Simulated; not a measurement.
# Quasiparticle gap of MoS2/MoS2/MoS2 (multilayer of trigonal-prismatic sheets)

Aim: the quasiparticle gap of MoS2/MoS2/MoS2 (multilayer of trigonal-prismatic sheets), starting from PBE.

Main program and level: unnamed code; PBE, then G0W0 on it, plane waves, PAW.

## Step 1: The structure

The cell holds 9 atoms: 3 Mo and 6 S. Its edges and angles: a = 3.151 Å, b = 3.151 Å, c = 53.700 Å, α = 90.0°, β = 90.0°, γ = 120.0°. Regions: layer 1 (MoS2), 3 atoms (1 Mo and 2 S); layer 2 (MoS2), 3 atoms (1 Mo and 2 S); layer 3 (MoS2), 3 atoms (1 Mo and 2 S). Vacuum lies along c.

The structure was relaxed with PBE-D3(BJ). The runs that relaxed it are not among those shown. The default PAW set here is soft_2. Its files were made with PBE. The Coulomb interaction is cut off across the vacuum.

## Step 2: The PBE band structure

Levels along a band path, at the cheap level, show where the edges lie and whether the meshes to come will hold them.

This step: DFT, PBE, plane waves, PAW.

The input, input.yaml:

```yaml
crystal:
  lattice:
    - [3.1509200992, 0.0, 0.0]
    - [-1.5754600496, 2.7287768512, 0.0]
    - [0.0, 0.0, 53.7]
  atoms:
    - { symbol: Mo, position: [0.3333333333, 0.6666666667, 0.3872916355] }
    - { symbol: S, position: [0.6666666667, 0.3333333333, 0.4164551226] }
    - { symbol: S, position: [0.6666666667, 0.3333333333, 0.3580969431] }
    - { symbol: Mo, position: [0.6666666667, 0.3333333333, 0.5] }
    - { symbol: S, position: [0.3333333333, 0.6666666667, 0.5291484204] }
    - { symbol: S, position: [0.3333333333, 0.6666666667, 0.4708515796] }
    - { symbol: Mo, position: [0.3333333333, 0.6666666667, 0.6127083645] }
    - { symbol: S, position: [0.6666666667, 0.3333333333, 0.6419030569] }
    - { symbol: S, position: [0.6666666667, 0.3333333333, 0.5835448774] }
  periodic: [true, true, false]
kpoints:
  mp_grid: { grid: [9, 9, 1] }
  band_path:
    path:
      - [0, 0, 0]
      - [0.5, 0, 0]
      - [0.3333333333333, 0.3333333333333, 0]
      - [0, 0, 0]
    npoints: 10
hamiltonian:
  xc: pbe
scf:
  occupations: { method: fermi_dirac, width: 0.02 }
  n_extra_bands: 7
output:
  eigenvalues: true
  write_density: true
  write_potential: true
  elf: true
  volumetric_format: npy
```

The run is started by

```
$ dft run input.yaml --threads 3 --pin off --max-ram 92160MiB --backend cuda --events-out ev --progress --plain --runs-dir out --devices 1 --max-vram 13GiB  # rebuilt from the run's record
```

Numbers of over 12 decimals in the logs are rounded to 6 here.

Output:

```text
scf.n_extra_bands = 7 over 39 filled bands (N_el = 78.0): the run solves 46 bands
GPUs: using 1 of 1 available (devices: 1).
Engine: dft, x86_64-unknown-linux-gnu
Pseudopotentials: kind: paw
Pseudopotential: Mo, paw, valence charge 14, recommended cutoff 420 eV (normal), Mo.paw
Pseudopotential: S, paw, valence charge 6, recommended cutoff 420 eV (normal), S.paw
Functional definition: PBE
  parameter kappa = 0.804
  parameter beta = 0.066725
  exchange = pbe_x(kappa = kappa, mu = beta*pi^2/3)
  correlation = pbe_c(beta = beta)
device memory: the entry about to start is reckoned to put 6.0 GiB on a device that reports 29.3 GiB free (of which the cap on the GPU budget leaves the run 13.0 GiB)
GPU FFT provider: cuFFT
GPU libraries: cuBLAS 13.8.2, cuFFT 12.4.0, cuSOLVER 12.3.4
Crystal: 9 atoms, lattice volume = 461.721 Å³
Basis set: ecut = 420 eV, 8939 PW (Γ)
Bands: 46, of which v1, the nominal top of the filled ones, is band 39 counted from 1 (38 counted from 0)
Symmetry: 12 space group operations
Space group: P-6m2 (ITA 187), of the structure as read, at distance tolerance 7.7e-5 Å
k-points: 12 of 81 (time reversal used)
Non-local potential: Mo, projectors of the file, l = 0: 3, l = 1: 2, l = 2: 2, l = 3: 1
Non-local potential: S, projectors of the file, l = 0: 2, l = 1: 2, l = 2: 2
PAW form: soft (Blöchl's): semilocal exchange-correlation on the pseudo side does not see the compensation charge
PAW one-centre angular grid: Mo, 590 points (default); XC on 64 Gauss nodes
PAW one-centre angular grid: S, 110 points (default); XC on 64 Gauss nodes
Initial density: superposition of atomic densities (neutral atoms: chi_scale 0, normalization atom), corrected by the library's trained network
Initial wavefunctions: pseudopotential atomic-orbital guess
GPU buffer pool allocated for 207360 grid points (all kernels)
GPU transforms: local potential and band sums: pruned to the plane-wave sphere, on 24×24×360
Functional: x = pbe(κ = 0.804, μ = 0.219515), c = pbe(β = 0.066725)
SCF iter   1: F=—  HF=-20288.267173 eV  |F-HF|=—  |Δ(HF+E_count)|=         —  Δρ=3.42e-3  dr2=1.12e-1  ethr=1.77e-3  ⟨swp⟩=11.8  Hψ=3563  notcnv=0
preconditioner: auto → Resta (q_TF=auto, 2.029 Å⁻¹)  ε∞=3.8  [insulator: Δε(μ)=1.031 eV  Ē_g=7.606 eV  σ=0.020 eV  W_gap=1.00  n_scr=34 (ndim 8)  ℏωp=12.7 eV  f_vac=0.650  D(μ)=0.00/eV (n_scr^D=0)  ε∞_Penn≈3.8  vacuum switching on, ρ_ref=4.2e-3 e/Å³]
SCF iter   2: F=—  HF=-20288.282069 eV  |F-HF|=—  |Δ(HF+E_count)|=   1.49e-2  Δρ=2.29e-3  dr2=7.39e-2  ethr=1.43e-4  ⟨swp⟩=4.4  Hψ=1376  notcnv=0  defer=15
SCF iter   3: F=—  HF=-20288.278445 eV  |F-HF|=—  |Δ(HF+E_count)|=   3.62e-3  Δρ=1.49e-3  dr2=3.10e-3  ethr=9.47e-5  ⟨swp⟩=3.9  Hψ=1092  notcnv=0  defer=13
SCF iter   4: F=—  HF=-20288.283658 eV  |F-HF|=—  |Δ(HF+E_count)|=   5.21e-3  Δρ=1.77e-4  dr2=3.40e-4  ethr=3.98e-6  ⟨swp⟩=3.8  Hψ=1512  notcnv=0  defer=13
SCF iter   5: F=—  HF=-20288.283637 eV  |F-HF|=—  |Δ(HF+E_count)|=   2.08e-5  Δρ=6.80e-5  dr2=2.72e-5  ethr=4.35e-7  ⟨swp⟩=3.2  Hψ=1110  notcnv=0  defer=13
SCF iter   6: F=—  HF=-20288.283806 eV  |F-HF|=—  |Δ(HF+E_count)|=   1.69e-4  Δρ=5.43e-5  dr2=3.70e-5  ethr=3.48e-8  ⟨swp⟩=4.1  Hψ=1480  notcnv=0  defer=13
SCF iter   7: F=—  HF=-20288.283803 eV  |F-HF|=—  |Δ(HF+E_count)|=   3.31e-6  Δρ=8.78e-6  dr2=7.86e-7  ethr=3.48e-8  ⟨swp⟩=2.2  Hψ=779  notcnv=0  defer=13
SCF iter   8: F=—  HF=-20288.283803 eV  |F-HF|=—  |Δ(HF+E_count)|=   8.10e-8  Δρ=5.50e-6  dr2=3.54e-7  ethr=1.01e-9  ⟨swp⟩=3.4  Hψ=1365  notcnv=0  defer=13
SCF iter   9: F=—  HF=-20288.283803 eV  |F-HF|=—  |Δ(HF+E_count)|=   1.34e-8  Δρ=4.63e-6  dr2=2.46e-7  ethr=4.53e-10  ⟨swp⟩=2.9  Hψ=1062  notcnv=0  defer=13
SCF iter  10: F=-20288.283803 eV  HF=-20288.283803 eV  |F-HF|=1.52e-9  |Δ(HF+E_count)|=   3.39e-8  Δρ=8.98e-7  dr2=4.81e-9  ethr=1.28e-10  ⟨swp⟩=9.9  Hψ=2122  notcnv=0
SCF 1 converged in 10 iterations: F = -20288.283803 eV  dr2 = 4.81e-9
  greatest PAW one-centre occupation: 0.998 electrons in one spin orbital (limit 2), on the Mo atom at site 3 (counted from 0), in its partial waves of l = 0
device memory: the entry about to start is reckoned to put 4.2 GiB on a device that reports 29.2 GiB free (of which the cap on the GPU budget leaves the run 13.0 GiB)
NSCF: frozen V_eff on 31 k-points
WARN: The output density's exchange-correlation potential varies sharply where the density is thin. Do not read a vacuum level from v_tot or v_xc, or from such a field of the output density. On a cell that repeats whose density bears no net charge and no dipole along the vacuum's axis use v_es (v_loc + v_h of the components); under efield.dipole_correction with no amplitude use v_es + v_field, which holds any externa [...]
SCF converged after 10 iterations
Free energy (F): -20288.283803 eV
Harris-Foulkes:  -20288.283803 eV  (|F-HF|=1.52e-9)
Internal energy: -20288.283803 eV  (E = F + TS)
E sigma→0 (E₀):  -20288.283803 eV
Fermi energy:    -4.785039 eV
--- Per-component energies (eV) ---
  E_band       = -1729.167733
  E_kinetic    = 1970.670388
  E_local      = -489868.818494  (includes V_loc(G=0)·N_el)
  E_nonlocal   = 597.685929
  E_hartree    = 243623.992590
  E_xc         = -1136.583065
  E_vxc        = -1216.469230  (∫ρ·V_xc dr)
  E_paw        = -13204.739019  (= ΣΔE_a)
  E_vpaw       = -460.209952  (= ΣTr[D̂ρ^β])
  E_aug_tail   = 0.000121  (compensation charges beyond the density's cutoff)
  E_ewald      = 237729.507747
  E_smearing   = -0.000000  (= −TS)
  E_closure    = 0.000000  (closes the sum)
  Σ components = -20288.283803   (vs F -20288.283803, Δ=0.00e0)
--- Band table (eV; the first three rows and the last of 12) ---
  k-point 0: bands = [... 35 lower, -6.9552, -6.2681, -5.6311, -5.3007, -3.1159, -3.1159, -3.0956, -3.0956, ... 3 higher]
  k-point 1: bands = [... 35 lower, -6.6520, -6.2856, -5.8202, -5.6418, -3.3191, -3.2972, -3.2834, -3.2782, ... 3 higher]
  k-point 2: bands = [... 35 lower, -6.8764, -6.5850, -6.4900, -6.4851, -3.9278, -3.7032, -3.5432, -3.4415, ... 3 higher]
  k-point 11: bands = [... 35 lower, -8.0082, -6.0103, -5.9352, -5.8675, -4.1471, -4.1365, -4.1355, -3.3425, ... 3 higher]
```

Wall time 11 s (1 × NVIDIA H100 80GB HBM3 (shared by 6 runs) with 3 threads of AMD EPYC 7R13 (Zen 3), shared host); peak memory 1.1 GiB; 21 s of CPU time.

Reading the cycles: dr2 is the Hartree energy of the density residual (eV), the measure of convergence; HF is the Harris–Foulkes estimate of the energy, which meets the free energy F at convergence.

This step gave:

```yaml
filled_bands: 39
gap: 1.005 eV
valence_top_at: Γ
conduction_bottom_at: k = (0.167, 0.167, 0.000)
least_direct_gap: 1.720 eV
cell_height: 53.7 Å
thickness_between_outer_atoms: 15.24 Å
ionisation_potential_top_face: 5.301 eV
electron_affinity_top_face: 4.296 eV
```

The gap is indirect, with the least direct gap 0.72 eV higher.

Electronic bands along the path, in eV, zero at the top of the highest nominally filled band:

| point | band 36 | band 37 | band 38 | band 39 | band 40 | band 41 | band 42 | band 43 |
| --- | --- | --- | --- | --- | --- | --- | --- | --- |
| Γ | -1.65 | -0.97 | -0.33 | 0.00 | 2.18 | 2.18 | 2.21 | 2.21 |
| halfway | -1.71 | -1.44 | -1.36 | -1.34 | 1.34 | 1.59 | 1.68 | 1.78 |
| M | -1.46 | -1.35 | -1.28 | -1.25 | 1.71 | 1.73 | 1.75 | 2.13 |
| halfway | -2.36 | -1.02 | -0.93 | -0.86 | 1.56 | 1.62 | 1.66 | 2.40 |
| K | -2.71 | -0.71 | -0.63 | -0.57 | 1.15 | 1.16 | 1.17 | 1.96 |
| halfway | -1.61 | -1.44 | -1.42 | -1.42 | 1.00 | 1.28 | 1.59 | 1.82 |
| Γ | -1.65 | -0.97 | -0.33 | 0.00 | 2.18 | 2.18 | 2.21 | 2.21 |

ELF in the ca plane at fractional y = 0.333, with atoms of S and Mo within 0.2 Å of it. It is the smooth field of the valence electrons, not physical close to the nuclei.

Values, 5 rows by 16 columns, each cell a mean:
```
0.00 0.00 0.00 0.00 0.03 0.39 0.84 0.74 0.41 0.49 0.75 0.65 0.13 0.38 0.45 0.45
0.00 0.00 0.00 0.00 0.06 0.59 0.91 0.29 0.47 0.53 0.31 0.83 0.06 0.17 0.58 0.58
0.00 0.00 0.00 0.00 0.03 0.39 0.84 0.72 0.41 0.48 0.73 0.65 0.14 0.38 0.46 0.46
0.00 0.00 0.00 0.00 0.00 0.05 0.28 0.43 0.26 0.26 0.43 0.17 0.44 0.72 0.35 0.35
0.00 0.00 0.00 0.00 0.00 0.04 0.26 0.41 0.25 0.24 0.42 0.16 0.45 0.73 0.35 0.35
```
Columns run along c (16.0 Å, from fractional 0.22 to 0.52 of the cell), rows up along a (3.2 Å). Atoms in or near the plane, at fractional coordinates: S at (0.42, 0.67), S at (0.36, 0.67), Mo at (0.50, 0.67).

Valence density in the ca plane at fractional y = 0.333, with atoms of S and Mo within 0.2 Å of it. It is the smooth field of the valence electrons, not physical close to the nuclei.

Ten steps, logarithmic in the rise over the least value, from '0' (0.0 e/Å³) to '9' (6.5 e/Å³), each cell a mean:
```
00000000000000001345554434455543111233457764
00000000000000002456565434565664211123479986
00000000000000002465355434564565211123589997
00000000000000002456565434566654211223479986
00000000000000001245554444455543111234456654
00000000000000000123334455433321112344443334
00000000000000000112233555432211112445433334
00000000000000000123444454444321112344444444
```
Columns run along c (16.0 Å, from fractional 0.22 to 0.52 of the cell), rows up along a (3.2 Å). Atoms in or near the plane, at fractional coordinates: S at (0.42, 0.67), S at (0.36, 0.67), Mo at (0.50, 0.67).

[end of part 1 of 2]

[Paths, hosts, dates, memory and timing lines, banners, echoed tables and standing remarks are left out of the program output.]

[Logs are printed without paths, hosts, clocks, repeated set-up lines and the standing remarks that a program may print on its own settings, such as how far it seeks lower states.]

[Runs of the session that timed out or met a known fault of the program may be left out.]

[Cells called generated may have been cut or substituted from an entry of the Crystallography Open Database or the Materials Project.]

[Hosts, paths, dates, database ids (printed as entryN), source tags and the programs' standing remarks are cut or masked in the printed files.]
